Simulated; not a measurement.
# 2H-MoSSe monolayer in a perpendicular field, part 2 of 3

Wanted: the out-of-plane response of the 2H-MoSSe monolayer. A positive field points along +c.

Plane-wave DFT, PBE-D3(BJ), built-in PAW (the session's first sound run).

So far. Step 2 (Relaxing the slab): The lattice constant a goes from 3.250 to 3.217 Å.

**3. Single point, field 0**

A sawtooth potential applies the field, turning back in the middle of the vacuum. With the dipole correction the typed value is the field outside the slab. The induced dipole is small, so the SCF threshold is tight.

The cell differs from the one that the last finished run ended in (c 30.586 → 21.243 Å).

File input.yaml:

```yaml
crystal:
  lattice:
    - [3.2171356365, 0.0, 0.0]
    - [-1.6085678182, 2.7861211886, 0.0]
    - [0.0, 0.0, 21.2430712289]
  atoms:
    - { symbol: Se, position: [0.3333333333, 0.6666666667, 0.4236675527] }
    - { symbol: Mo, position: [0.0, 0.0, 0.5041343234] }
    - { symbol: S, position: [0.3333333333, 0.6666666667, 0.5763324473] }
kpoints:
  mp_grid: { grid: [18, 18, 1] }
  band_path:
    path: [[0, 0, 0], [0.5, 0, 0], [0.33333333, 0.33333333, 0], [0, 0, 0]]
    npoints: 16
hamiltonian:
  xc: pbe
  dispersion: d3bj
scf:
  occupations: { method: fermi_dirac, width: 0.05 }
  convergence: { dr2_threshold: 1.0e-10 }
efield:
  axis: 3
  dipole_correction: true
  ramp_position: 0.97
  ramp_width: 0.06
  amplitude: 0
output:
  dos: { projected: true, e_range: [-6, 5] }
  bader: true
  write_potential: true
  write_density: true
  volumetric_format: npy
  elf: true
```

Started as:

```sh
> dft run input.yaml --threads 2 --pin off --max-ram 3072MiB --backend cpu --events-out ev --progress --plain --runs-dir out
```

Numbers of over 12 decimals in the logs are rounded to 6 here.

The log of the run:

```text
[...]
Crystal: 3 atoms, lattice volume = 190.409 Å³
Basis set: ecut = 420 eV, 3803 PW (Γ)
Bands: 22, of which v1, the nominal top of the filled ones, is band 18 counted from 1 (17 counted from 0)
Symmetry: 6 space group operations
[...]
k-points: 37 of 324 (time reversal used)
[...]
SCF iter   1: F=—  HF=-11330.490803 eV  |F-HF|=—  |Δ(HF+E_count)|=         —  Δρ=3.67e-3  dr2=1.33e-1  ethr=1.77e-3  p=-0.064 e·Å  D=-6.06e-2 V/Å  ΔV_dip=1.29 eV  dr2_dipole=3.46e-2  V_vac-E_F(+/−)=5.46/4.18 eV  ⟨swp⟩=9.0  Hψ=4647  notcnv=0
efield: sawtooth ramp at fractional position 0.9700 (set: `efield.ramp_position`, or a place that a band, a saddle search or an elastic batch's reference lends), width 0.0600; the density the first Hamiltonian is built on has a dipole p = -0.064 e·Å; the dipole correction subtracts the counter field D = -6.06e-2 V/Å, which shifts the + side's vacuum level by +1.29 eV against the − side's; the planar-averaged density in the ramp window peaks in size at 2.9e-5 e/Å³
[...]
SCF iter   2: F=—  HF=-11330.808977 eV  |F-HF|=—  |Δ(HF+E_count)|=   3.18e-1  Δρ=1.21e-2  dr2=3.14e0  ethr=3.68e-4  p=0.071 e·Å  D=6.77e-2 V/Å  ΔV_dip=-1.44 eV  dr2_dipole=8.09e-1  V_vac-E_F(+/−)=4.18/5.62 eV  ⟨swp⟩=4.6  Hψ=2101  notcnv=0  recentre
[...]
SCF iter  11: F=-11330.485489 eV  HF=-11330.485489 eV  |F-HF|=5.09e-11  |Δ(HF+E_count)|=  5.88e-10  Δρ=1.09e-7  dr2=4.03e-11  ethr=1.00e-12  p=-0.038 e·Å  D=-3.61e-2 V/Å  ΔV_dip=0.77 eV  dr2_dipole=8.06e-12  V_vac-E_F(+/−)=5.18/4.41 eV  ⟨swp⟩=3.9  Hψ=2487  notcnv=0
SCF 1 converged in 11 iterations: F = -11330.485489 eV  dr2 = 4.03e-11
[...]
NSCF: frozen V_eff on 49 k-points
efield: sawtooth ramp at fractional position 0.9700 (kept from the solve that this one continues, or follows in the run), width 0.0600; the density the first Hamiltonian is built on has a dipole p = -0.038 e·Å; the dipole correction subtracts the counter field D = -3.61e-2 V/Å, which shifts the + side's vacuum level by +0.77 eV against the − side's; the planar-averaged density in the ramp window peaks in size at 9.1e-6 e/Å³
[...]
SCF converged after 11 iterations
Free energy (F): -11330.485489 eV
[...]
Internal energy: -11330.485489 eV  (E = F + TS)
E sigma→0 (E₀):  -11330.485489 eV
Fermi energy:    0.236988 eV
Dipole field:    D = -0.036112 V/Å  (p = -0.037999 e·Å, saw-weighted, corrected)
Work function:   Φ+ = 5.1765 eV   Φ− = 4.4093 eV
Levels:          The Fermi level and band energies are counted from a zero that moves with the ramp; work functions are not
[...]
--- Band table (eV; the first three rows and the last of 37) ---
  k-point 0: bands = [... 14 lower, -2.5821, -1.7274, -1.7274, -0.6749, 2.2990, 2.2990, 2.6337, 2.6337]
  k-point 1: bands = [... 14 lower, -2.6628, -1.7924, -1.6925, -0.6834, 2.2110, 2.3540, 2.4235, 2.5899]
  k-point 2: bands = [... 14 lower, -2.8755, -1.9518, -1.6605, -0.7345, 1.9436, 2.0911, 2.3323, 2.6376]
  k-point 36: bands = [... 14 lower, -4.0490, -3.5282, -2.7433, -0.5876, 1.0841, 2.2231, 2.7990, 4.1570]
--- Bader charges: 3 sites ---
  site symbol  charge [e]  shift [e]
     0     Se     -0.4739     0.0005
     1     Mo      1.1046     0.0015
     2      S     -0.6307     0.0010
  estimated error of the sums over rays = 6.1e-4 e
```

It took 17 s on 2 threads of Intel Xeon 6975P-C (Granite Rapids), shared host; peak memory 0.54 GiB; 32 s of CPU time.

In the SCF lines HF is the Harris–Foulkes energy and dr2 the Hartree energy of the density residual, in eV; the loop may stop once dr2 is under the threshold and the program's other checks hold. Hψ counts applications of the Hamiltonian.

This step gave:

```
dipole along the normal            : -0.03800 e·Å
gap along the path                 : 1.672 eV
smallest direct gap along the path : 1.672 eV
step between the vacuum levels     : 0.7671 eV
ionisation energy, upper face      : 6.001 eV
electron affinity, upper face      : 4.329 eV
ionisation energy, lower face      : 5.234 eV
gap, the smaller of path and mesh  : 1.672 eV
```

Running mean over a fixed 2.5 Å (it still follows the layers) of the planar mean; the ramp of the sawtooth is left out. Table of electron's electrostatic potential energy less the Fermi level by z:

z (Å), electron's electrostatic potential energy less the Fermi level (eV) and a bar from the least value:
```
     2.95        4.4 #############################
     3.39        4.4 #############################
     3.84        4.4 #############################
     4.13        4.4 #############################
     4.57        4.4 #############################
     5.02        4.4 #############################
     5.46        4.4 #############################
     5.90        4.4 #############################
     6.20        4.3 ############################
     6.64        4.1 ############################
     7.08        3.4 ###########################
     7.52        1.8 ########################
     7.97        0.0 #####################
     8.41       -1.9 #################
     8.70       -3.1 ###############
     9.15       -5.7 ###########
     9.59       -8.8 #####
    10.03      -10.6 ##
    10.47      -11.0 #
    10.77      -11.2 #
    11.21      -11.5 
    11.65      -10.4 ##
    12.10       -6.9 ########
    12.54       -3.5 ##############
    12.83       -1.9 #################
    13.28        0.3 #####################
    13.72        2.7 #########################
    14.16        4.4 #############################
    14.60        5.0 ##############################
    15.05        5.1 ##############################
    15.34        5.2 ##############################
    15.78        5.2 ##############################
    16.23        5.2 ##############################
    16.67        5.2 ##############################
    17.11        5.2 ##############################
    17.41        5.2 ##############################
    17.85        5.2 ##############################
    18.29        5.2 ##############################
```

The density of states has structure finer than the step of the table below, so its rows give means over 0.25 eV, whole bins alone (the curve runs from -6 to 2.05 eV). Peaks (eV: height): -5.670: 7.42, -4.620: 7.30, -2.750: 6.16, 1.330: 6.28, 1.550: 6.84, 1.770: 6.51, 2.020: 6.42.

The density of states by energy, zero at the Fermi level of the run, which the smearing sets inside the gap; means over each step:

```tsv
energy (eV)	density of states (states/eV a cell)
-5.75	4.62
-5.50	1.62
-5.25	0.795
-5.00	0.717
-4.75	3.51
-4.50	3.95
-4.25	1.16
-4.00	3.66
-3.75	3.73
-3.50	1.84
-3.25	1.90
-3.00	1.84
-2.75	2.91
-2.50	3.85
-2.25	2.79
-2.00	2.88
-1.75	1.26
-1.50	2.86
-1.25	2.81
-1.00	1.90
-0.75	0.0634
-0.50	0
-0.25	0
0.00	0
0.25	0
0.50	0
0.75	0.0187
1.00	2.97
1.25	4.24
1.50	3.23
1.75	4.42
```

Projected DOS per atom over height of the atomic layer and energy from the Fermi level. Layers: Se Mo S from below.

Ten even steps from '_' (0.00 states/eV) to '@' (2.72 states/eV), each cell a mean:
```
::@@--
::%%..
--@@..
__..__
______
______
______
______
__==..
..**::
::::..
--::::
++--==
--..::
..--::
::----
--==++
::::::
====++
..____
....::
==++==
```
Columns: height of the atomic layer (Å) from 9 to 12.2 (not evenly spaced); rows upwards: energy from the Fermi level (eV) from -5.96 to 2.05.

The electronic bands at the labelled points (eV, zero at the Fermi level of the run, which the smearing sets inside the gap):

```tsv
point	band 15	band 16	band 17	band 18	band 19	band 20	band 21	band 22
Γ	-2.82	-1.96	-1.96	-0.91	2.06	2.06	2.40	2.40
halfway	-3.18	-2.27	-2.20	-1.51	1.10	1.57	2.05	2.99
M	-3.78	-2.77	-1.51	-1.46	1.36	1.76	2.91	3.42
halfway	-3.90	-3.12	-2.75	-1.06	1.24	2.05	2.51	3.41
K	-4.29	-3.77	-2.98	-0.82	0.85	1.99	2.56	3.92
halfway	-3.89	-2.58	-2.00	-1.42	0.89	1.54	1.84	3.27
Γ	-2.82	-1.96	-1.96	-0.91	2.06	2.06	2.40	2.40
```

ELF in the ca plane at fractional y = 0.667, with atoms of Se and S within 0.2 Å of it. It is the smooth field of the valence electrons, not physical close to the nuclei.

Values, 5 rows by 16 columns, each cell a mean:
```
0.00 0.00 0.00 0.00 0.00 0.02 0.15 0.30 0.22 0.25 0.25 0.11 0.01 0.00 0.00 0.00
0.00 0.00 0.00 0.00 0.01 0.15 0.50 0.60 0.30 0.27 0.60 0.48 0.12 0.01 0.00 0.00
0.00 0.00 0.00 0.00 0.06 0.54 0.84 0.57 0.47 0.46 0.59 0.89 0.50 0.04 0.00 0.00
0.00 0.00 0.00 0.00 0.08 0.61 0.84 0.41 0.48 0.48 0.38 0.90 0.57 0.06 0.00 0.00
0.00 0.00 0.00 0.00 0.02 0.31 0.72 0.71 0.39 0.35 0.76 0.72 0.27 0.02 0.00 0.00
```
Columns run along c (16.0 Å, from fractional 0.09 to 0.84 of the cell), rows up along a (3.2 Å). Atoms in or near the plane, at fractional coordinates: Se at (0.42, 0.33), S at (0.58, 0.33).

Valence density in the ca plane at fractional y = 0.667, with atoms of Se and S within 0.2 Å of it. It is the smooth field of the valence electrons, not physical close to the nuclei.

Ten steps, logarithmic in the rise over the least value, from '0' (0 e/Å³) to '9' (26 e/Å³), each cell a mean:
```
00000000000000011112221110000000000000000000
00000000000000011112321110000000000000000000
00000000000001122212222221100000000000000000
00000000000012454321112333210000000000000000
00000000000013798421123323310000000000000000
00000000000013798421123323310000000000000000
00000000000012465321122333210000000000000000
00000000000001222211222222100000000000000000
```
Columns run along c (16.0 Å, from fractional 0.16 to 0.92 of the cell), rows up along a (3.2 Å). Atoms in or near the plane, at fractional coordinates: Se at (0.42, 0.33), S at (0.58, 0.33).

Electrostatic potential energy in the ca plane at fractional y = 0.667, with atoms of Se and S within 0.2 Å of it. With pseudopotentials it is smooth inside the atoms' cores, unlike the true potential.

Ten even steps from '0' (-27 eV) to '9' (5 eV), each cell a mean:
```
99999999999999888763247889999999999999999999
99999999999999888763247889999999999999999999
99999999999998656776567767899999999999999999
99999999999985222377775201689999999999999999
99999999999973454258872000289999999999999999
99999999999972465258872000279999999999999999
99999999999984232367775100589999999999999999
99999999999998645676567656899999999999999999
```
Columns run along c (16.0 Å, from fractional 0.16 to 0.92 of the cell; values clipped at the 3rd and 97th percentile), rows up along a (3.2 Å). Atoms in or near the plane, at fractional coordinates: Se at (0.42, 0.33), S at (0.58, 0.33).

The gap is 1.67 eV, with the valence edge 6.00 eV and the conduction edge 4.33 eV under the upper vacuum level.

**4. Single point, field 0.1 V/Å**

input.yaml, as its differences from that of step 3:

```diff
@@ -25,6 +25,4 @@
   ramp_width: 0.06
-  amplitude: 0
+  amplitude: 0.1
 output:
-  dos: { projected: true, e_range: [-6, 5] }
-  bader: true
   write_potential: true
@@ -32,2 +30 @@
   volumetric_format: npy
-  elf: true
```

The log of the run:

```text
[...]
Crystal: 3 atoms, lattice volume = 190.409 Å³
Basis set: ecut = 420 eV, 3803 PW (Γ)
Bands: 22, of which v1, the nominal top of the filled ones, is band 18 counted from 1 (17 counted from 0)
Symmetry: 6 space group operations
[...]
k-points: 37 of 324 (time reversal used)
[...]
--- Band table (eV; the first three rows and the last of 37) ---
  k-point 0: bands = [... 14 lower, -2.5951, -1.7343, -1.7343, -0.6732, 2.2968, 2.2968, 2.6237, 2.6237]
  k-point 1: bands = [... 14 lower, -2.6739, -1.7994, -1.7014, -0.6815, 2.2082, 2.3529, 2.4134, 2.5788]
  k-point 2: bands = [... 14 lower, -2.8788, -1.9595, -1.6725, -0.7324, 1.9300, 2.0919, 2.3288, 2.6290]
  k-point 36: bands = [... 14 lower, -4.0550, -3.5320, -2.7478, -0.5944, 1.0777, 2.2170, 2.7916, 4.1500]
[key lines of the parts left out:]
SCF converged after 14 iterations
Free energy (F): -11330.483016 eV
Fermi energy:    0.230390 eV
Dipole field:    D = -0.010890 V/Å  (p = -0.011459 e·Å, saw-weighted, corrected)
```

Wall time 8.8 s (2 threads); peak memory 0.52 GiB.

The dipole is -0.0115 e·Å, 0.0265 e·Å from its value without field, and the gap 1.672 eV.

**5. Single point, field -0.1 V/Å**

input.yaml, as its differences from that of step 4:

```diff
@@ -25,3 +25,3 @@
   ramp_width: 0.06
-  amplitude: 0.1
+  amplitude: -0.1
 output:
```

The log of the run:

```text
[...]
Crystal: 3 atoms, lattice volume = 190.409 Å³
Basis set: ecut = 420 eV, 3803 PW (Γ)
Bands: 22, of which v1, the nominal top of the filled ones, is band 18 counted from 1 (17 counted from 0)
Symmetry: 6 space group operations
[...]
k-points: 37 of 324 (time reversal used)
[...]
--- Band table (eV; the first three rows and the last of 37) ---
  k-point 0: bands = [... 14 lower, -2.5701, -1.7214, -1.7214, -0.6774, 2.3001, 2.3001, 2.6430, 2.6430]
  k-point 1: bands = [... 14 lower, -2.6528, -1.7862, -1.6845, -0.6862, 2.2125, 2.3541, 2.4328, 2.6002]
  k-point 2: bands = [... 14 lower, -2.8730, -1.9450, -1.6495, -0.7374, 1.9558, 2.0894, 2.3348, 2.6456]
  k-point 36: bands = [... 14 lower, -4.0440, -3.5251, -2.7394, -0.5816, 1.0895, 2.2283, 2.8055, 4.1631]
[key lines of the parts left out:]
SCF converged after 14 iterations
Free energy (F): -11330.490616 eV
Fermi energy:    0.242751 eV
Dipole field:    D = -0.061335 V/Å  (p = -0.064540 e·Å, saw-weighted, corrected)
```

It took 8.1 s on 2 threads; peak memory 0.52 GiB.

The dipole is -0.0645 e·Å, -0.0265 e·Å from its value without field, and the gap 1.671 eV.

**6. Atoms held, field 0.5 V/Å**

input.yaml, as its differences from that of step 5:

```diff
@@ -25,3 +25,3 @@
   ramp_width: 0.06
-  amplitude: -0.1
+  amplitude: 0.5
 output:
```

The log of the run:

```text
[...]
Crystal: 3 atoms, lattice volume = 190.409 Å³
Basis set: ecut = 420 eV, 3803 PW (Γ)
Bands: 22, of which v1, the nominal top of the filled ones, is band 18 counted from 1 (17 counted from 0)
Symmetry: 6 space group operations
[...]
k-points: 37 of 324 (time reversal used)
[...]
--- Band table (eV; the first three rows and the last of 37) ---
  k-point 0: bands = [... 14 lower, -2.6581, -1.7708, -1.7708, -0.6746, 2.2781, 2.2781, 2.5760, 2.5760]
  k-point 1: bands = [... 14 lower, -2.7285, -1.8367, -1.7463, -0.6818, 2.1830, 2.3388, 2.3570, 2.5265]
  k-point 2: bands = [... 14 lower, -2.9015, -1.9992, -1.7303, -0.7319, 1.8583, 2.0863, 2.3041, 2.5874]
  k-point 36: bands = [... 14 lower, -4.0902, -3.5554, -2.7727, -0.6307, 1.0434, 2.1833, 2.7524, 4.1129]
[key lines of the parts left out:]
SCF converged after 14 iterations
Free energy (F): -11330.499703 eV
Fermi energy:    0.195492 eV
Dipole field:    D = 0.090266 V/Å  (p = 0.094984 e·Å, saw-weighted, corrected)
```

The job ended after 8.2 s (2 threads; peak memory 0.52 GiB; 16 s of CPU time).

The dipole is 0.0950 e·Å, 0.133 e·Å from its value without field, and the gap 1.674 eV.

**7. Atoms held, field -0.3 V/Å**

input.yaml, as its differences from that of step 6:

```diff
@@ -25,4 +25,6 @@
   ramp_width: 0.06
-  amplitude: 0.5
+  amplitude: -0.3
 output:
+  dos: { projected: true, e_range: [-6, 5] }
+  bader: true
   write_potential: true
@@ -30 +32,2 @@
   volumetric_format: npy
+  elf: true
```

The log of the run:

```text
[...]
Crystal: 3 atoms, lattice volume = 190.409 Å³
Basis set: ecut = 420 eV, 3803 PW (Γ)
Bands: 22, of which v1, the nominal top of the filled ones, is band 18 counted from 1 (17 counted from 0)
Symmetry: 6 space group operations
[...]
k-points: 37 of 324 (time reversal used)
[...]
k-point 2: bands = [... 14 lower, -2.8708, -1.9341, -1.6305, -0.7455, 1.9756, 2.0839, 2.3367, 2.6593]
  k-point 36: bands = [... 14 lower, -4.0373, -3.5212, -2.7336, -0.5724, 1.0977, 2.2359, 2.8156, 4.1727]
--- Bader charges: 3 sites ---
  site symbol  charge [e]  shift [e]
     0     Se     -0.4594     0.0005
     1     Mo      1.1039     0.0015
     2      S     -0.6445     0.0010
  estimated error of the sums over rays = 5.6e-4 e
[key lines of the parts left out:]
SCF converged after 14 iterations
Free energy (F): -11330.508831 eV
Fermi energy:    0.251732 eV
Dipole field:    D = -0.111774 V/Å  (p = -0.117616 e·Å, saw-weighted, corrected)
```

Run time: 17 s. Hardware: 2 threads; peak memory 0.52 GiB; 33 s of CPU time.

The dipole is -0.118 e·Å, -0.0796 e·Å from its value without field, and the gap 1.670 eV.

**8. Response, atoms held**

This step: plane-wave DFT, PBE-D3(BJ), built-in PAW; response to a field along the normal, atoms held.

The dipoles give the slope, and the difference of two potentials shows where the field is screened.

This step gave:

* equivalent conductor thickness p/(ε₀AE): 5.358 Å
* distance between the outer atoms: 3.243 Å

Table of dipole of the cell by applied field:

```tsv
applied field (V/Å)	dipole of the cell (e·Å)
-0.300	-0.118
-0.100	-0.0645
0.000	-0.0380
0.100	-0.0115
0.500	0.0950
```

Local field over the applied field, running mean. From the potentials at -0.1 and 0.1 V/Å; running mean over 2.5 Å. The local field over applied field by z:

```tsv
z (Å)	local field over applied field
4.5	0.998
5.0	0.995
5.5	0.985
6.0	0.960
6.5	0.899
7.0	0.782
7.5	0.620
8.0	0.444
8.5	0.271
9.0	0.137
9.5	0.0685
10.0	0.0434
10.5	0.0344
11.0	0.0445
11.5	0.0695
12.0	0.127
12.5	0.246
13.0	0.410
13.5	0.587
14.0	0.753
14.5	0.882
15.0	0.953
15.5	0.983
16.0	0.994
16.5	0.998
17.0	0.999
```

Electrons, planar mean, per unit field. Table of induced electron density by z:

```tsv
z (Å)	induced electron density (e/Å³ per V/Å)
4.13	3.0e-6
4.43	5.9e-6
4.87	1.6e-5
5.16	3.1e-5
5.61	8.2e-5
5.90	1.5e-4
6.20	2.8e-4
6.64	6.6e-4
6.93	0.00113
7.23	0.00185
7.67	0.00321
7.97	0.00360
8.41	0.00192
8.70	9.8e-4
9.00	8.3e-4
9.44	6.1e-4
9.74	-2.2e-4
10.03	-7.5e-4
10.47	-1.1e-4
10.77	2.8e-4
11.21	3.0e-4
11.51	2.2e-4
11.80	-5.6e-4
12.24	-9.3e-4
12.54	-0.00114
12.83	-0.00259
13.28	-0.00360
13.57	-0.00286
14.01	-0.00147
14.31	-8.6e-4
14.60	-4.8e-4
15.05	-2.0e-4
15.34	-1.0e-4
15.64	-5.5e-5
16.08	-2.1e-5
16.37	-1.1e-5
16.82	-3.8e-6
17.11	-1.9e-6
```

The smaller of the gaps on the path and on the k-mesh, counted as 0 under 0.03 eV. Gap against applied field:

```tsv
applied field (V/Å)	gap (eV)
-0.300	1.67
-0.100	1.67
0.000	1.67
0.100	1.67
0.500	1.67
```

By hand: between -0.1 and 0.1 V/Å the dipole changes by 0.05308 e·Å, a slope of 0.2654 e·Å²/V. A perfect conductor of thickness t has p = ε₀AEt, so t = 180.95 × 0.2654 / 8.963 = 5.36 Å (e/ε₀ = 180.95 V·Å, A in Å²).

The induced dipole is that of a conductor 5.36 Å thick.

[end of part 2 of 3]

[Logs are printed without paths, hosts, clocks, repeated set-up lines and the standing remarks that a program may print on its own settings, such as how far it seeks lower states.]

[Hosts, paths, dates, database ids (printed as entryN), source tags and the programs' standing remarks are cut or masked in the printed files.]

[Maps of the electrostatic potential energy from the program leave out the sawtooth potential of an applied field or a dipole correction, so their vacuum need not be flat; planar profiles and work functions include it.]

[The density of states shown here was stored with 400 of the rows of the run's finer table, so its peaks can read low, often by over a quarter, or be missed, and its means over a window can be off by a tenth or more.]
